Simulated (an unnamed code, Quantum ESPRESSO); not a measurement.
**SiC [001], zinc blende: uniaxial strain and lateral response**

The c axis is held at a set length while the cell relaxes sideways. How do the lateral strain and the stress follow? The strained cell has c along the load; unstrained it is a = 3.0807 Å, b = 3.0807 Å, c = 4.3568 Å, α = 90.00°, β = 90.00°, γ = 90.00°, with 4 atoms.

Calculated with the unnamed code, PBEsol, PAW files of the set soft_1, cutoff 600 eV, Fermi–Dirac smearing 0.02 eV, k-mesh 9×9×6, no spin polarisation, no spin-orbit coupling.

Relaxed positions at 0 %:

```
atom       x       y       z
  Si  0.0000  0.0000  0.0000
  Si  0.5000  0.5000  0.5000
   C  0.5000  0.0000  0.7500
   C  0.0000  0.5000  0.2500
```

| ε_c (%) | a (Å) | c (Å) | ε_a (%) | σ (GPa, tension positive) |
| --- | --- | --- | --- | --- |
| −3 | 3.1067 | 4.2261 | 0.843 | −8.99 |
| −1 | 3.0890 | 4.3132 | 0.269 | −3.12 |
| 0 | 3.0807 | 4.3568 | 0.000 | 0.00 |
| 1 | 3.0730 | 4.4003 | −0.250 | 3.25 |
| 2 | 3.0654 | 4.4439 | −0.496 | 6.58 |
| 3 | 3.0585 | 4.4875 | −0.721 | 10.01 |

**Question.** Fit both responses and give the free strain and the stress at −2 %, a row left out above.

Least squares with y = y0 + y1 ε + y2 ε² (ε in %) gives ε_a = 0.001 + (−0.2608) ε + (0.0066) ε² and σ = 0.01 + (3.169) ε + (0.056) ε² GPa. The linear terms put the ratio of free to applied strain at −0.261 and the Young modulus at 317 GPa.

At −2 % the free strain comes out as 0.549 %. The run itself gives 0.550 %, so the estimate misses by 0.001 %, a rounding's worth.

The stress comes out as −6.11 GPa. The run itself gives −6.12 GPa, so the estimate misses by 0.01 GPa, a rounding's worth.

Along a cube axis ν = C12/(C11 + C12) and Y = (C11 − C12)(C11 + 2C12)/(C11 + C12), so C11 = Y(1 − ν)/[(1 + ν)(1 − 2ν)] = 388 GPa and C12 = 137 GPa.

The positive ε² term means that the crystal stiffens in tension.

The same fit over all rows at other levels or in other programs gives the strain ratio = −0.259 with PBEsol (Quantum ESPRESSO, PseudoDojo) and −0.261 with PBEsol (Quantum ESPRESSO, GBRV).

Measured cost of this study's runs, whether or not they are used above (PBEsol, SiC), on shared hosts:

| program | run | atoms | k-mesh | cutoff | hardware | runs | wall time |
| --- | --- | --- | --- | --- | --- | --- | --- |
| unnamed code | cell relaxation | 2 | 11×11×11 | 600 eV | 4 threads of Arm Neoverse V1 | 1 | 2.1 s |
| unnamed code | cell relaxation and bands | 4 | 9×9×6 | 600 eV | 4 threads of Arm Neoverse V1 | 7 | 6.4 to 9.6 s each |

[Logs are printed without paths, hosts, clocks, repeated set-up lines and the standing remarks that a program may print on its own settings, such as how far it seeks lower states.]

[This study's Quantum ESPRESSO runs used version 7.5.]
